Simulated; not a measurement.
# BP (model cell, started as NiAs type): relaxing the cell for a phonon run

Aim: bring BP (model cell, started as NiAs type) to small forces and stress, as phonons need.

Method: DFT PBE, scalar-relativistic, plane waves, PAW; PAW set soft_1.

This is a report of a sequence of runs, with most program output left out.

The structure was built from a prototype and need not be the compound's stable phase.

## Step 1: The starting structure

Symmetry: P6_3/mmc, No. 194, hexagonal system. Conventional cell: a = 3.087 Å, b = 3.087 Å, c = 4.938 Å, α = 90.00°, β = 90.00°, γ = 120.00°. Nearest to B lie 6 P at 2.17 Å. Nearest to P lie 6 B at 2.17 Å. Farther neighbours are not listed.

## Step 2: Probe on a coarse mesh

A quick single point on a coarse mesh tells whether the cell has a gap and how far it is from rest, which sets the k mesh and smearing that follow.

File input.yaml:

```yaml
crystal:
  lattice:
    - [3.08652, 0.0, 0.0]
    - [-1.54326, 2.67301, 0.0]
    - [0.0, 0.0, 4.93843]
  atoms:
    - { symbol: B, position: [0.0, 0.0, 0.0] }
    - { symbol: B, position: [0.0, 0.0, 0.5] }
    - { symbol: P, position: [0.333333, 0.666667, 0.25] }
    - { symbol: P, position: [0.666667, 0.333333, 0.75] }
kpoints:
  mp_grid: { grid: [6, 6, 4] }
hamiltonian:
  xc: pbe
  pseudopotentials: { kind: paw, paw: { folder: soft_1 } }
scf:
  occupations: { method: gaussian, width: 0.1 }
output:
  forces: true
  stress: true
  eigenvalues: true
```

Started as:

```sh
$ dft run input.yaml --threads 4 --pin off --max-ram 10240MiB --backend cpu --events-out ev --progress --plain --runs-dir out
```

Run time: 0.29 s. Hardware: 4 threads of Arm Neoverse V1, shared host; peak memory 0.23 GiB.

Numbers from this step:

- pressure: 2.679 GPa
- volume per atom: 10.19 Å³
- gap on the k-mesh: 0 eV

The coarse mesh shows no gap and a pressure of 2.7 GPa.

## Step 3: Relaxation

Harmonic phonons are second derivatives at a point where the forces vanish, and they are wanted at zero stress, so atoms and cell are relaxed first.

input.yaml: that of step 2 with these lines changed.

```diff
@@ -11,3 +11,3 @@
 kpoints:
-  mp_grid: { grid: [6, 6, 4] }
+  mp_grid: { grid: [15, 15, 8] }
 hamiltonian:
@@ -21 +21,10 @@
   eigenvalues: true
+  write_density: true
+  write_potential: true
+  elf: true
+  volumetric_format: npy
+relax:
+  adjacent_minimum: "off"
+  f_tol: 0.005
+  max_steps: 80
+  cell: { stress_tol: 0.05 }
```

It took 9.2 s on 4 threads; peak memory 0.36 GiB.

Relaxation path:

```csv
step,energy less that of the first step (eV),largest force component (eV/Å),pressure (GPa),volume (Å³)
1,0.0000,0.0000,2.52,40.74
2,-0.0144,0.0000,1.04,41.09
3,-0.0119,0.0000,0.15,41.28
4,-0.0185,0.0000,0.04,41.32
5,-0.0185,0.0000,0.01,41.33
6*,-0.0188,0.0000,0.02,41.33
7,-0.0188,0.0000,0.00,41.34
8*,-0.0188,0.0000,0.00,41.34
```

Relaxation steps marked * repeat the geometry before them on a plane-wave basis chosen anew for their cell, so energy and pressure can jump there. Relaxation step 3 was tried and not accepted.

The run keeps the 24 symmetry operations that it works with, so distortions that break them were not tested.

```csv
"conventional cell, symmetrised",before,after,change
a (Å),3.087,3.066,-0.7 %
b (Å),3.087,3.066,-0.7 %
c (Å),4.938,5.079,+2.8 %
volume (Å³/atom),10.19,10.33,+1.5 %
```

Final coordinates:

```cif
data_structure
_symmetry_space_group_name_H-M 'P 1'
_symmetry_Int_Tables_number 1
_cell_length_a 3.0658
_cell_length_b 3.0658
_cell_length_c 5.0785
_cell_angle_alpha 90.000
_cell_angle_beta 90.000
_cell_angle_gamma 120.000
_cell_volume 41.34
loop_
_atom_site_label
_atom_site_type_symbol
_atom_site_fract_x
_atom_site_fract_y
_atom_site_fract_z
_atom_site_occupancy
B1 B 0.00000 0.00000 0.00000 1
B2 B 0.00000 0.00000 0.50000 1
P3 P 0.33333 0.66667 0.25000 1
P4 P 0.66667 0.33333 0.75000 1
```

Numbers from this step:

```
pressure        : -7.02e-4 GPa
volume per atom : 10.33 Å³
```

Electrostatic potential energy in the ac plane at fractional y = 0.000, with atoms of B within 0.2 Å of it. With pseudopotentials it is smooth inside the atoms' cores, unlike the true potential.

Ten even steps from '_' (-32 eV) to '@' (12 eV):
```
______==%%@@@@@@@@@@@@@@%%==____
____--**%%@@@@@@@@@@@@@@%%**--__
====**%%@@@@@@@@@@@@@@@@@@%%**==
##%%%%@@@@@@%%%%%%%%%%@@@@@@%%%%
@@@@@@@@@@%%%%######%%%%@@@@@@@@
@@@@@@@@@@%%%%##**##%%%%@@@@@@@@
@@@@@@@@@@%%%%##**##%%%%@@@@@@@@
@@@@@@@@@@%%%%######%%%%@@@@@@@@
##%%%%@@@@@@%%%%%%%%%%@@@@@@%%%%
====**%%@@@@@@@@@@@@@@@@@@%%**==
____--**%%@@@@@@@@@@@@@@%%**--__
______==%%@@@@@@@@@@@@@@%%==____
______--##@@@@@@@@@@@@@@##--____
______==%%@@@@@@@@@@@@@@%%==____
____--**%%@@@@@@@@@@@@@@%%**--__
====**%%@@@@@@@@@@@@@@@@@@%%**==
##%%%%@@@@@@%%%%%%%%%%@@@@@@%%%%
@@@@@@@@@@%%%%######%%%%@@@@@@@@
@@@@@@@@@@%%%%##**##%%%%@@@@@@@@
@@@@@@@@@@%%%%##**##%%%%@@@@@@@@
@@@@@@@@@@%%%%######%%%%@@@@@@@@
##%%%%@@@@@@%%%%%%%%%%@@@@@@%%%%
====**%%@@@@@@@@@@@@@@@@@@%%**==
____--**%%@@@@@@@@@@@@@@%%**--__
______==%%@@@@@@@@@@@@@@%%==____
______--##@@@@@@@@@@@@@@##--____
```
Columns run along a (3.1 Å; values clipped at the 3rd and 97th percentile), rows up along c (5.1 Å). Atoms in or near the plane, at fractional coordinates: B at (0.00, 0.00), B at (0.00, 0.50).

Valence density in the ac plane at fractional y = 0.000, with atoms of B within 0.2 Å of it. It is the smooth field of the valence electrons, not physical close to the nuclei.

Values in e/Å³, 23 rows by 16 columns, each cell a mean:
```
0.44 0.54 0.65 0.61 0.49 0.37 0.30 0.25 0.24 0.25 0.30 0.37 0.49 0.61 0.65 0.54
0.56 0.59 0.60 0.55 0.46 0.38 0.33 0.30 0.29 0.30 0.33 0.38 0.46 0.55 0.60 0.59
0.50 0.50 0.49 0.46 0.43 0.39 0.37 0.36 0.35 0.36 0.37 0.39 0.43 0.46 0.49 0.50
0.37 0.37 0.38 0.38 0.39 0.40 0.41 0.42 0.42 0.42 0.41 0.40 0.39 0.38 0.38 0.37
0.28 0.29 0.30 0.33 0.37 0.41 0.44 0.45 0.46 0.45 0.44 0.41 0.37 0.33 0.30 0.29
0.26 0.27 0.29 0.32 0.36 0.41 0.45 0.46 0.47 0.46 0.45 0.41 0.36 0.32 0.29 0.27
0.30 0.31 0.32 0.34 0.37 0.41 0.43 0.45 0.45 0.45 0.43 0.41 0.37 0.34 0.32 0.31
0.42 0.42 0.42 0.41 0.40 0.40 0.40 0.40 0.40 0.40 0.40 0.40 0.40 0.41 0.42 0.42
0.55 0.55 0.55 0.50 0.44 0.39 0.35 0.33 0.32 0.33 0.35 0.39 0.44 0.50 0.55 0.55
0.53 0.58 0.63 0.58 0.48 0.38 0.31 0.27 0.26 0.27 0.31 0.38 0.48 0.58 0.63 0.58
0.38 0.50 0.65 0.62 0.49 0.37 0.29 0.24 0.23 0.24 0.29 0.37 0.49 0.62 0.65 0.50
0.37 0.49 0.65 0.62 0.49 0.37 0.29 0.24 0.22 0.24 0.29 0.37 0.49 0.62 0.65 0.49
0.51 0.57 0.63 0.58 0.48 0.38 0.31 0.27 0.26 0.27 0.31 0.38 0.48 0.58 0.63 0.57
0.55 0.56 0.56 0.51 0.45 0.39 0.35 0.32 0.32 0.32 0.35 0.39 0.45 0.51 0.56 0.56
0.44 0.44 0.44 0.42 0.41 0.40 0.39 0.39 0.39 0.39 0.39 0.40 0.41 0.42 0.44 0.44
0.31 0.32 0.33 0.35 0.38 0.41 0.43 0.44 0.44 0.44 0.43 0.41 0.38 0.35 0.33 0.32
0.26 0.27 0.29 0.32 0.36 0.41 0.45 0.46 0.47 0.46 0.45 0.41 0.36 0.32 0.29 0.27
0.28 0.28 0.30 0.33 0.37 0.41 0.44 0.46 0.46 0.46 0.44 0.41 0.37 0.33 0.30 0.28
0.36 0.36 0.37 0.38 0.39 0.40 0.42 0.42 0.42 0.42 0.42 0.40 0.39 0.38 0.37 0.36
0.49 0.49 0.48 0.45 0.42 0.40 0.38 0.37 0.36 0.37 0.38 0.40 0.42 0.45 0.48 0.49
0.56 0.58 0.59 0.54 0.46 0.38 0.33 0.30 0.29 0.30 0.33 0.38 0.46 0.54 0.59 0.58
0.46 0.54 0.64 0.60 0.49 0.38 0.30 0.25 0.24 0.25 0.30 0.38 0.49 0.60 0.64 0.54
0.32 0.46 0.64 0.63 0.50 0.37 0.28 0.23 0.22 0.23 0.28 0.37 0.50 0.63 0.64 0.46
```
Columns run along a (3.1 Å), rows up along c (5.1 Å). Atoms in or near the plane, at fractional coordinates: B at (0.00, 0.00), B at (0.00, 0.50).

ELF in the ac plane at fractional y = 0.000, with atoms of B within 0.2 Å of it. It is the smooth field of the valence electrons, not physical close to the nuclei.

Ten even steps from '0' (0.01) to '9' (0.69):
```
0048985434589840
1379987555789973
5689998777899986
6678899888998876
4456799999997654
2235789999987532
2235789999987532
4456799999997654
6678899888998876
5689998777899986
1379987555789973
0048985434589840
0038985323589830
0048985434589840
1379987555789973
5689998777899986
6678899888998876
4456799999997654
2235789999987532
2235789999987532
4456799999997654
6678899888998876
5689998777899986
1379987555789973
0048985434589840
0038985323589830
```
Columns run along a (3.1 Å), rows up along c (5.1 Å). Atoms in or near the plane, at fractional coordinates: B at (0.00, 0.00), B at (0.00, 0.50).

In this step the volume went from 10.19 to 10.33 Å³/atom.

## Step 4: Tight relaxation

Phonons need a cell at rest on their own settings, so the relaxation is repeated with tight tolerances on forces and stress, using the mesh and the filling of the phonon run that follows.

File input.yaml:

```yaml
crystal:
  lattice:
    - [3.0658043939, 0.0, 0.0]
    - [-1.5329021969, 2.6550644881, 0.0]
    - [0.0, 0.0, 5.0785436186]
  atoms:
    - { symbol: B, position: [0.0, 0.0, 0.0] }
    - { symbol: B, position: [0.0, 0.0, 0.5] }
    - { symbol: P, position: [0.3333333333, 0.6666666667, 0.25] }
    - { symbol: P, position: [0.6666666667, 0.3333333333, 0.75] }
kpoints:
  mp_grid: { grid: [15, 15, 8] }
hamiltonian:
  xc: pbe
  pseudopotentials: { kind: paw, paw: { folder: soft_1 } }
scf:
  occupations: { method: methfessel_paxton, width: 0.2 }
output:
  forces: true
  stress: true
  eigenvalues: true
relax:
  adjacent_minimum: "off"
  f_tol: 0.001
  max_steps: 60
  cell: { stress_tol: 0.01 }
```

It took 3.1 s on 4 threads; peak memory 0.34 GiB.

Little changed from the start: no atom moved by 0.005 Å and no cell edge by 0.1 %.

This step gave:

```
pressure : -0.005909 GPa
```

The forces vanish by symmetry and the pressure is -0.006 GPa, within the tolerances set. The cell now holds 10.33 Å³/atom.

## Step 5: Results

```json
{
 "space group after relaxation (within 0.01 Å)": "P6_3/mmc",
 "lattice constant a": "3.066 Å",
 "lattice constant b": "3.066 Å",
 "lattice constant c": "5.077 Å",
 "volume per atom": "10.3 Å³"
}
```

What this shows: The forces vanish by symmetry and the pressure is -0.006 GPa, within the tolerances set. The cell now holds 10.33 Å³/atom. The relaxation keeps the symmetry of its start, so it says nothing on stability against lower symmetry. The starting cell was built on a prototype and not taken from a measurement, so the phase need not exist.

[Logs are printed without paths, hosts, clocks, repeated set-up lines and the standing remarks that a program may print on its own settings, such as how far it seeks lower states.]

[Hosts, paths, dates, database ids (printed as entryN), source tags and the programs' standing remarks are cut or masked in the printed files.]
